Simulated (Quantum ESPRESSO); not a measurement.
# F-CC-F chair, 1 layer, stepped through the field along the normal, part 3 of 4

Wanted: a table for F-CC-F chair, 1 layer against the field along the normal, and what can be fitted to it.

Quantum ESPRESSO 7.5; plane-wave DFT, PBE, GBRV ultrasoft pseudopotentials.

So far. Step 2 (Relaxing cell and ions of the reference):  The last row is no step: it is a fresh SCF in the final cell with a new plane-wave basis, -1 meV from the row before.

### Step 5. Band structure, 0 V/Å

Bands along a path place the edges.

Input file m0.bands.in:

```
&control
  prefix = 'm0.bands'
  outdir = './out'
  pseudo_dir = './pseudo'
  calculation = 'bands'
  tefield = .true.
  dipfield = .true.
/
&system
  ibrav = 0
  nat = 4
  ntyp = 2
  ecutwfc = 40
  ecutrho = 200
  occupations = 'smearing'
  smearing = 'fd'
  degauss = 0.002
  edir = 3
  emaxpos = 0.97
  eopreg = 0.04
  eamp = 0.0
  nbnd = 17
/
&electrons
  conv_thr = 1e-07
  mixing_beta = 0.4
  electron_maxstep = 120
  mixing_mode = 'local-TF'
/
ATOMIC_SPECIES
  F   18.9984  f_pbe_v1.4.uspp.F.UPF
  C   12.0110  c_pbe_v1.2.uspp.F.UPF
CELL_PARAMETERS angstrom
  2.59802602700000 0.00000000000000 0.00000000000000
  -1.29901301400000 2.24995653900000 0.00000000000000
  0.00000000000000 0.00000000000000 20.16666666700000
ATOMIC_POSITIONS crystal
  F   0.666666666700 0.333333333300 0.419481386700
  C   0.666666666700 0.333333333300 0.487883030800
  C   0.333333333300 0.666666666700 0.512116969200
  F   0.333333333300 0.666666666700 0.580518613300
K_POINTS crystal_b
4
  0.0000000000 0.0000000000 0.0000000000 10
  0.5000000000 0.0000000000 0.0000000000 10
  0.3333333333 0.3333333333 0.0000000000 10
  0.0000000000 0.0000000000 0.0000000000 1
```

Started as:

```bash
$ cp -r out/m0.scf.save out/m0.bands.save
$ cp out/m0.scf.xml out/m0.bands.xml
$ OMP_NUM_THREADS=1 mpirun -n 4 pw.x -nk 4 -in m0.bands.in > m0.bands.out
```

Output:

```text
[banner, memory and clock lines left out]
Program PWSCF v.7.5 starts

          URL

     Presently no symmetry can be used with electric field

     Atomic positions and unit cell read from directory:
     ./out/m0.bands.save/

     G-vector sticks info

     bravais-lattice index     =            0
     lattice parameter (alat)  =       4.9096  a.u.
     unit-cell volume          =     795.5150 (a.u.)^3
     number of atoms/cell      =            4
     number of atomic types    =            2
     number of electrons       =        22.00
     number of Kohn-Sham states=           17
     kinetic-energy cutoff     =      40.0000  Ry
     charge density cutoff     =     200.0000  Ry
     Exchange-correlation= SLA  PW   PBE  PBE
                           (   1   4   3   4   0   0   0)

     celldm(1)=   4.909558  celldm(2)=   0.000000  celldm(3)=   0.000000
     celldm(4)=   0.000000  celldm(5)=   0.000000  celldm(6)=   0.000000

     crystal axes: (cart. coord. in units of alat)
               a(1) = (   1.000000   0.000000   0.000000 )
               a(2) = (  -0.500000   0.866025   0.000000 )
               a(3) = (   0.000000   0.000000   7.762304 )

     reciprocal axes: (cart. coord. in units 2 pi/alat)
               b(1) = (  1.000000  0.577350 -0.000000 )
               b(2) = (  0.000000  1.154701  0.000000 )
               b(3) = (  0.000000 -0.000000  0.128828 )

     PseudoPot. # 1 for F  read from file:
     ./pseudo/f_pbe_v1.4.uspp.F.UPF
     Pseudo is Ultrasoft, Zval =  7.0
     Generated by new atomic code, or converted to UPF format
     Using radial grid of  799 points,  4 beta functions with:
                l(1) =   0
                l(2) =   0
                l(3) =   1
                l(4) =   1
     Q(r) pseudized with  8 coefficients,  rinner =    0.950   0.950   0.950

     PseudoPot. # 2 for C  read from file:
     ./pseudo/c_pbe_v1.2.uspp.F.UPF
     Pseudo is Ultrasoft + core correction, Zval =  4.0
     Generated by new atomic code, or converted to UPF format
     Using radial grid of  721 points,  4 beta functions with:
                l(1) =   0
                l(2) =   0
                l(3) =   1
                l(4) =   1
     Q(r) pseudized with  8 coefficients,  rinner =    1.100   1.100   1.100

     atomic species   valence    mass     pseudopotential
     F                 7.00    18.99840     F ( 1.00)
     C                 4.00    12.01100     C ( 1.00)

     No symmetry found

   Cartesian axes

     site n.     atom                  positions (alat units)
         1        F      tau(   1) = (   0.5000000   0.2886751   3.2561419  )
         2        C      tau(   2) = (   0.5000000   0.2886751   3.7870962  )
         3        C      tau(   3) = (  -0.0000000   0.5773503   3.9752074  )
         4        F      tau(   4) = (  -0.0000000   0.5773503   4.5061617  )

     number of k points=    31  Fermi-Dirac smearing, width (Ry)=  0.0020
                       cart. coord. in units 2pi/alat
        k(    1) = (   0.0000000   0.0000000   0.0000000), wk =   0.0645161
        k(    2) = (   0.0500000   0.0288675   0.0000000), wk =   0.0645161
        k(    3) = (   0.1000000   0.0577350   0.0000000), wk =   0.0645161
        k(    4) = (   0.1500000   0.0866025   0.0000000), wk =   0.0645161
        k(    5) = (   0.2000000   0.1154701   0.0000000), wk =   0.0645161
        k(    6) = (   0.2500000   0.1443376   0.0000000), wk =   0.0645161
        k(    7) = (   0.3000000   0.1732051   0.0000000), wk =   0.0645161
        k(    8) = (   0.3500000   0.2020726   0.0000000), wk =   0.0645161
        k(    9) = (   0.4000000   0.2309401   0.0000000), wk =   0.0645161
        k(   10) = (   0.4500000   0.2598076   0.0000000), wk =   0.0645161
        k(   11) = (   0.5000000   0.2886751   0.0000000), wk =   0.0645161
        k(   12) = (   0.4833333   0.3175426   0.0000000), wk =   0.0645161
        k(   13) = (   0.4666667   0.3464102   0.0000000), wk =   0.0645161
        k(   14) = (   0.4500000   0.3752777   0.0000000), wk =   0.0645161
        k(   15) = (   0.4333333   0.4041452   0.0000000), wk =   0.0645161
        k(   16) = (   0.4166667   0.4330127   0.0000000), wk =   0.0645161
        k(   17) = (   0.4000000   0.4618802   0.0000000), wk =   0.0645161
        k(   18) = (   0.3833333   0.4907477   0.0000000), wk =   0.0645161
        k(   19) = (   0.3666667   0.5196152   0.0000000), wk =   0.0645161
        k(   20) = (   0.3500000   0.5484828   0.0000000), wk =   0.0645161
        k(   21) = (   0.3333333   0.5773503   0.0000000), wk =   0.0645161
        k(   22) = (   0.3000000   0.5196152   0.0000000), wk =   0.0645161
        k(   23) = (   0.2666667   0.4618802   0.0000000), wk =   0.0645161
        k(   24) = (   0.2333333   0.4041452   0.0000000), wk =   0.0645161
        k(   25) = (   0.2000000   0.3464102   0.0000000), wk =   0.0645161
        k(   26) = (   0.1666667   0.2886751   0.0000000), wk =   0.0645161
        k(   27) = (   0.1333333   0.2309401   0.0000000), wk =   0.0645161
        k(   28) = (   0.1000000   0.1732051   0.0000000), wk =   0.0645161
        k(   29) = (   0.0666667   0.1154701   0.0000000), wk =   0.0645161
        k(   30) = (   0.0333333   0.0577350   0.0000000), wk =   0.0645161
        k(   31) = (   0.0000000   0.0000000   0.0000000), wk =   0.0645161

     Dense  grid:    37815 G-vectors     FFT dimensions: (  24,  24, 180)

     Smooth grid:    27093 G-vectors     FFT dimensions: (  20,  20, 160)

     The potential is recalculated from file :
     ./out/m0.bands.save/charge-density

     negative rho (up, down):  2.327E-04 0.000E+00

     Adding external electric field

     Computed dipole along edir(3) :
        Dipole                0.0000 Ry au,          0.0000 Debye
        Dipole field          0.0000 Ry au,

        Potential amp.       -0.0000 Ry
        Total length         36.5851 bohr

     Starting wfcs are   16 randomized atomic wfcs +    1 random wfcs

     Band Structure Calculation
     Davidson diagonalization with overlap

     ethr =  4.55E-10,  avg # of iterations = 35.1

     End of band structure calculation

          k = 0.0000 0.0000 0.0000 (  3341 PWs)   bands (ev):

   -29.7326 -29.2296 -20.5523 -13.1509 -10.1574  -8.3940  -8.3940  -7.2133
    -7.2133  -4.2502  -4.2502  -1.1160   3.1342   3.1463   3.1463   3.3727
     3.8003

          k = 0.0500 0.0289 0.0000 (  3341 PWs)   bands (ev):

   -29.7102 -29.2135 -20.5137 -13.1297 -10.1752  -8.5699  -8.4506  -7.2584
    -7.2224  -4.4258  -4.3119  -0.9717   3.1439   3.2351   3.3173   3.4544
     3.8749

          k = 0.1000 0.0577 0.0000 (  3347 PWs)   bands (ev):

   -29.6446 -29.1667 -20.3979 -13.0686 -10.2331  -9.0558  -8.6110  -7.3901
    -7.2505  -4.8707  -4.4747  -0.6228   3.1976   3.4488   3.7087   3.7961
     4.0948

          k = 0.1500 0.0866 0.0000 (  3381 PWs)   bands (ev):

   -29.5406 -29.0930 -20.2054 -12.9757 -10.3613  -9.7377  -8.8512  -7.5899
    -7.2979  -5.4490  -4.6910  -0.2073   3.2726   3.7998   4.1132   4.4517
     4.4995

          k = 0.2000 0.1155 0.0000 (  3387 PWs)   bands (ev):

   -29.4057 -28.9992 -19.9365 -12.8716 -10.8094 -10.2676  -9.1390  -7.8259
    -7.3616  -6.0671  -4.9172   0.1837   3.3812   4.2869   4.6414   4.9355
     5.3284

          k = 0.2500 0.1443 0.0000 (  3379 PWs)   bands (ev):

   -29.2507 -28.8941 -19.5915 -12.8275 -11.6035 -10.4823  -9.4408  -8.0660
    -7.4353  -6.6660  -5.1269   0.5057   3.5344   4.8864   5.2864   5.5248
     6.1844

          k = 0.3000 0.1732 0.0000 (  3368 PWs)   bands (ev):

   -29.0886 -28.7886 -19.1712 -13.1590 -12.0940 -10.6619  -9.7265  -8.2870
    -7.5108  -7.2044  -5.3067   0.7503   3.7234   5.4565   6.0474   6.1576
     6.9782

          k = 0.3500 0.2021 0.0000 (  3388 PWs)   bands (ev):

   -28.9346 -28.6945 -18.6770 -13.9686 -12.1073 -10.8313  -9.9717  -8.4756
    -7.6507  -7.5797  -5.4503   0.9312   3.9226   5.4940   6.8862   6.9675
     7.6124

          k = 0.4000 0.2309 0.0000 (  3394 PWs)   bands (ev):

   -28.8044 -28.6230 -18.1143 -14.8575 -12.0174 -10.9745 -10.1587  -8.6229
    -7.9805  -7.6346  -5.5547   1.0640   4.1110   5.1538   7.9015   7.9900
     8.1187

          k = 0.4500 0.2598 0.0000 (  3396 PWs)   bands (ev):

   -28.7138 -28.5816 -17.5112 -15.6767 -11.9410 -11.0719 -10.2754  -8.7190
    -8.1805  -7.6699  -5.6180   1.1507   4.2855   4.8131   8.4058   9.0636
     9.1249

          k = 0.5000 0.2887 0.0000 (  3416 PWs)   bands (ev):

   -28.6802 -28.5694 -17.1096 -16.1529 -11.9120 -11.1068 -10.3151  -8.7529
    -8.2472  -7.6821  -5.6392   1.1817   4.4110   4.6221   8.5004   9.6957
    10.2302

          k = 0.4833 0.3175 0.0000 (  3398 PWs)   bands (ev):

   -28.6773 -28.5676 -17.0969 -16.1401 -11.9123 -11.1046 -10.3771  -8.7597
    -8.2393  -7.6912  -5.6792   1.2859   4.4374   4.6300   8.4474   9.7043
    10.2523

          k = 0.4667 0.3464 0.0000 (  3423 PWs)   bands (ev):

   -28.6690 -28.5625 -17.0589 -16.1022 -11.9164 -11.0985 -10.5533  -8.7804
    -8.2162  -7.7169  -5.7918   1.5811   4.5203   4.6528   8.3011   9.7165
    10.3183

          k = 0.4500 0.3753 0.0000 (  3419 PWs)   bands (ev):

   -28.6555 -28.5544 -16.9957 -16.0409 -11.9365 -11.0899 -10.8123  -8.8151
    -8.1784  -7.7537  -5.9588   2.0197   4.6719   4.6882   8.0903   9.7041
    10.4276

          k = 0.4333 0.4041 0.0000 (  3419 PWs)   bands (ev):

   -28.6379 -28.5443 -16.9075 -15.9593 -12.0067 -11.0934 -11.0813  -8.8637
    -8.1273  -7.7942  -6.1604   2.5331   4.7316   4.9171   7.8416   9.6415
    10.5787

          k = 0.4167 0.4330 0.0000 (  3437 PWs)   bands (ev):

   -28.6170 -28.5332 -16.7945 -15.8632 -12.1925 -11.3010 -11.0763  -8.9236
    -8.0647  -7.8309  -6.3798   3.0403   4.7762   5.2929   7.5773   9.5172
    10.7686

          k = 0.4000 0.4619 0.0000 (  3443 PWs)   bands (ev):

   -28.5942 -28.5225 -16.6570 -15.7627 -12.5127 -11.3845 -11.0788  -8.9896
    -7.9931  -7.8577  -6.6029   3.4736   4.8117   5.8253   7.3171   9.3353
    10.9905

          k = 0.3833 0.4907 0.0000 (  3441 PWs)   bands (ev):

   -28.5710 -28.5137 -16.4954 -15.6763 -12.8881 -11.3872 -11.0931  -9.0538
    -7.9176  -7.8709  -6.8163   3.8146   4.8232   6.4893   7.0822   9.1082
    11.2257

          k = 0.3667 0.5196 0.0000 (  3449 PWs)   bands (ev):

   -28.5492 -28.5085 -16.3099 -15.6363 -13.2309 -11.3519 -11.1225  -9.1075
    -7.8687  -7.8481  -7.0029   4.0860   4.7907   6.8958   7.2069   8.8511
    11.4099

          k = 0.3500 0.5485 0.0000 (  3455 PWs)   bands (ev):

   -28.5302 -28.5087 -16.1010 -15.6890 -13.4666 -11.2974 -11.1689  -9.1431
    -7.8504  -7.8049  -7.1366   4.3167   4.6946   6.7791   7.8637   8.5783
    11.4173

          k = 0.3333 0.5774 0.0000 (  3441 PWs)   bands (ev):

   -28.5160 -28.5160 -15.8691 -15.8691 -13.5468 -11.2316 -11.2316  -9.1556
    -7.8160  -7.8160  -7.1847   4.5264   4.5264   6.7413   8.3027   8.3027
    11.3625

          k = 0.3000 0.5196 0.0000 (  3447 PWs)   bands (ev):

   -28.5578 -28.5075 -16.5236 -15.3374 -13.3037 -11.3936 -11.0776  -9.1040
    -7.9648  -7.7001  -7.0481   4.0110   4.9200   6.8513   7.7882   8.1623
    10.9007

          k = 0.2667 0.4619 0.0000 (  3425 PWs)   bands (ev):

   -28.6424 -28.5330 -17.3036 -14.7196 -12.7827 -11.5786 -10.8934  -8.9497
    -8.0969  -7.5260  -6.7791   3.3633   5.2946   6.9406   7.3276   7.5006
     9.4134

          k = 0.2333 0.4041 0.0000 (  3409 PWs)   bands (ev):

   -28.7710 -28.5955 -18.0485 -14.0298 -12.1673 -11.7555 -10.6628  -8.6951
    -8.1374  -7.3015  -6.4610   2.6706   5.5622   6.4877   6.6108   7.6697
     8.0364

          k = 0.2000 0.3464 0.0000 (  3399 PWs)   bands (ev):

   -28.9360 -28.6909 -18.7089 -13.3264 -11.8613 -11.5583 -10.3628  -8.3555
    -8.0881  -7.0270  -6.1101   1.9774   5.2405   6.1022   6.1200   6.9156
     6.9290

          k = 0.1667 0.2887 0.0000 (  3387 PWs)   bands (ev):

   -29.1223 -28.8086 -19.2709 -12.8527 -11.6560 -11.0385  -9.9767  -7.9810
    -7.9675  -6.6795  -5.7286   1.3061   4.5775   5.4801   5.4860   6.0596
     6.0865

          k = 0.1333 0.2309 0.0000 (  3381 PWs)   bands (ev):

   -29.3106 -28.9340 -19.7314 -12.8134 -10.9513 -10.6575  -9.5230  -7.7985
    -7.6522  -6.2178  -5.3233   0.6674   4.0026   4.6894   4.7755   5.3107
     5.3721

          k = 0.1000 0.1732 0.0000 (  3363 PWs)   bands (ev):

   -29.4811 -29.0514 -20.0900 -12.9256 -10.4082 -10.0697  -9.0710  -7.6067
    -7.4227  -5.6387  -4.9207   0.0669   3.5743   4.0346   4.1612   4.6662
     4.6990

          k = 0.0667 0.1155 0.0000 (  3349 PWs)   bands (ev):

   -29.6163 -29.1465 -20.3466 -13.0425 -10.2589  -9.2383  -8.7020  -7.4186
    -7.2889  -5.0136  -4.5716  -0.4827   3.2971   3.5573   3.7036   4.0043
     4.1917

          k = 0.0333 0.0577 0.0000 (  3331 PWs)   bands (ev):

   -29.7028 -29.2082 -20.5008 -13.1227 -10.1812  -8.6253  -8.4709  -7.2710
    -7.2277  -4.4783  -4.3341  -0.9270   3.1570   3.2632   3.3553   3.4899
     3.8996

          k = 0.0000 0.0000 0.0000 (  3341 PWs)   bands (ev):

   -29.7326 -29.2296 -20.5523 -13.1509 -10.1574  -8.3940  -8.3940  -7.2133
    -7.2133  -4.2502  -4.2502  -1.1160   3.1342   3.1463   3.1463   3.3727
     3.8003

     XML data file, pseudopotentials, collected wavefunctions

                                        0.00s GPU  (     286 calls)
```

The job ended after 4.8 s (4 MPI ranks of Intel Xeon Platinum 8488C (Sapphire Rapids), shared host; peak memory 0.27 GiB).

Band numbers count within the set of bands kept for display. Electronic bands along the path, in eV, zero at the highest filled level of the SCF mesh; v1 is the highest filled band, c1 the lowest empty one:

| point | v4 | v3 | v2 | v1 | c1 |
| --- | --- | --- | --- | --- | --- |
| Γ | -2.96 | -2.96 | 0.00 | 0.00 | 3.13 |
| halfway | -3.82 | -3.19 | -2.42 | -0.88 | 4.76 |
| M | -4.50 | -4.00 | -3.43 | -1.39 | 5.43 |
| halfway | -4.67 | -3.81 | -3.58 | -2.13 | 7.29 |
| K | -4.91 | -3.57 | -3.57 | -2.93 | 8.78 |
| halfway | -3.73 | -3.72 | -2.43 | -1.48 | 5.56 |
| Γ | -2.96 | -2.96 | 0.00 | 0.00 | 3.13 |

The electronic bands as a text plot (rows in eV, shown from -8.0 to 8.8 only):

```
    8.4 |                             +++++++
    7.7 |                           ++       ++
    7.0 |                         ++           +++
    6.3 |                       ++                ++
    5.6 |               ++++++++                    ++
    4.9 |         ++++++                              +++
    4.2 |     ++++                                       ++
    3.5 | ++++                                             +++++
    2.8 |+                                                      +
    2.1 |
    1.4 |
    0.7 |
    0.0 |*****                                               ****
   -0.7 |   ********                                     ****
   -1.4 |     **    ************                    *******
   -2.1 |       **              *****          *****  ***
   -2.8 |*******  ****               *****************     ******
   -3.5 |   ***********************************     *********
   -4.2 |*****    ******************         *******       ******
   -4.9 |   ********          *****************          ****
   -5.6 |     **    ****                            *******
   -6.3 |*************************             *****  ***********
   -7.0 |               ***********************     *****
   -7.7 |         ******************         *********
         Γ                   M           K                      Γ
```

Along this path the valence top lies at Γ and the conduction bottom at Γ.

### Step 6. Self-consistent run, 0.05 V/Å

Input file m1.scf.in:

```
&control
  prefix = 'm1.scf'
  outdir = './out'
  pseudo_dir = './pseudo'
  calculation = 'scf'
  tprnfor = .true.
  tefield = .true.
  dipfield = .true.
/
&system
  ibrav = 0
  nat = 4
  ntyp = 2
  ecutwfc = 40
  ecutrho = 200
  occupations = 'smearing'
  smearing = 'fd'
  degauss = 0.002
  edir = 3
  emaxpos = 0.97
  eopreg = 0.04
  eamp = 0.00097235
  nbnd = 17
/
&electrons
  conv_thr = 1e-09
  mixing_beta = 0.4
  electron_maxstep = 120
  mixing_mode = 'plain'
  startingpot = 'file'
/
ATOMIC_SPECIES
  F   18.9984  f_pbe_v1.4.uspp.F.UPF
  C   12.0110  c_pbe_v1.2.uspp.F.UPF
CELL_PARAMETERS angstrom
  2.59802602700000 0.00000000000000 0.00000000000000
  -1.29901301400000 2.24995653900000 0.00000000000000
  0.00000000000000 0.00000000000000 20.16666666700000
ATOMIC_POSITIONS crystal
  F   0.666666666700 0.333333333300 0.419481386700
  C   0.666666666700 0.333333333300 0.487883030800
  C   0.333333333300 0.666666666700 0.512116969200
  F   0.333333333300 0.666666666700 0.580518613300
K_POINTS automatic
  12 12 1 0 0 0
```

Started as:

```bash
$ cp -r out/m0.scf.save out/m1.scf.save
$ OMP_NUM_THREADS=1 mpirun -n 4 pw.x -nk 4 -in m1.scf.in > m1.scf.out
```

Output:

```text
[banner, memory and clock lines left out]
Program PWSCF v.7.5 starts
[...]
number of electrons       =        22.00
     number of Kohn-Sham states=           17
     kinetic-energy cutoff     =      40.0000  Ry
     charge density cutoff     =     200.0000  Ry
[...]
number of k points=    74  Fermi-Dirac smearing, width (Ry)=  0.0020
[...]
Dense  grid:    37815 G-vectors     FFT dimensions: (  24,  24, 180)
[...]
The initial density is read from file :
[...]
negative rho (up, down):  2.327E-04 0.000E+00
[...]
Starting wfcs are   16 randomized atomic wfcs +    1 random wfcs
[...]
negative rho (up, down):  2.327E-04 0.000E+00
[...]
estimated scf accuracy    <       0.00014867 Ry
[...]
negative rho (up, down):  2.327E-04 0.000E+00
[...]
estimated scf accuracy    <       0.00013175 Ry
[...]
negative rho (up, down):  2.327E-04 0.000E+00
[...]
estimated scf accuracy    <       0.00000015 Ry
[...]
negative rho (up, down):  2.327E-04 0.000E+00
[...]
estimated scf accuracy    <       0.00000004 Ry
[...]
negative rho (up, down):  2.327E-04 0.000E+00
[...]
Computed dipole along edir(3) :
        Dipole                0.0106 Ry au,          0.0269 Debye
        Dipole field          0.0002 Ry au,
        E field amplitude [Ha a.u.]:  9.7235E-04
        Potential amp.        0.0589 Ry
        Total length         36.5851 bohr
[...]
the Fermi energy is    -2.6714 ev
!    total energy              =    -120.13046670 Ry
     estimated scf accuracy    <          8.5E-10 Ry
     smearing contrib. (-TS)   =       0.00000000 Ry
     internal energy E=F+TS    =    -120.13046670 Ry
[...]
one-electron contribution =   -1124.19285346 Ry
     hartree contribution      =     567.60680604 Ry
     xc contribution           =     -25.86915688 Ry
     ewald contribution        =     462.32475643 Ry
     electric field correction =      -0.00001883 Ry
     convergence has been achieved in   5 iterations
     negative rho (up, down):  2.327E-04 0.000E+00
[...]
Total force =     0.002153     Total SCF correction =     0.000041
[...]
```

It took 9.5 s on 4 MPI ranks; peak memory 0.35 GiB.

Read from the output:

| Item | Value |
| --- | --- |
| free energy | -1634.4583 eV |
| Fermi energy | -2.671 eV |
| dipole along the normal | 0.005600 e·Å |
| valence top, on the run's zero | -4.242 eV |
| conduction bottom, on the run's zero | -1.108 eV |

(Continued in part 4 of 4.)

[Logs are printed without paths, hosts, clocks, repeated set-up lines and the standing remarks that a program may print on its own settings, such as how far it seeks lower states.]

[Hosts, paths, dates, database ids (printed as entryN), source tags and the programs' standing remarks are cut or masked in the printed files.]

[Maps of the electrostatic potential energy from the unnamed code leave out the sawtooth potential of an applied field or a dipole correction, so their vacuum need not be flat; planar profiles and work functions include it.]
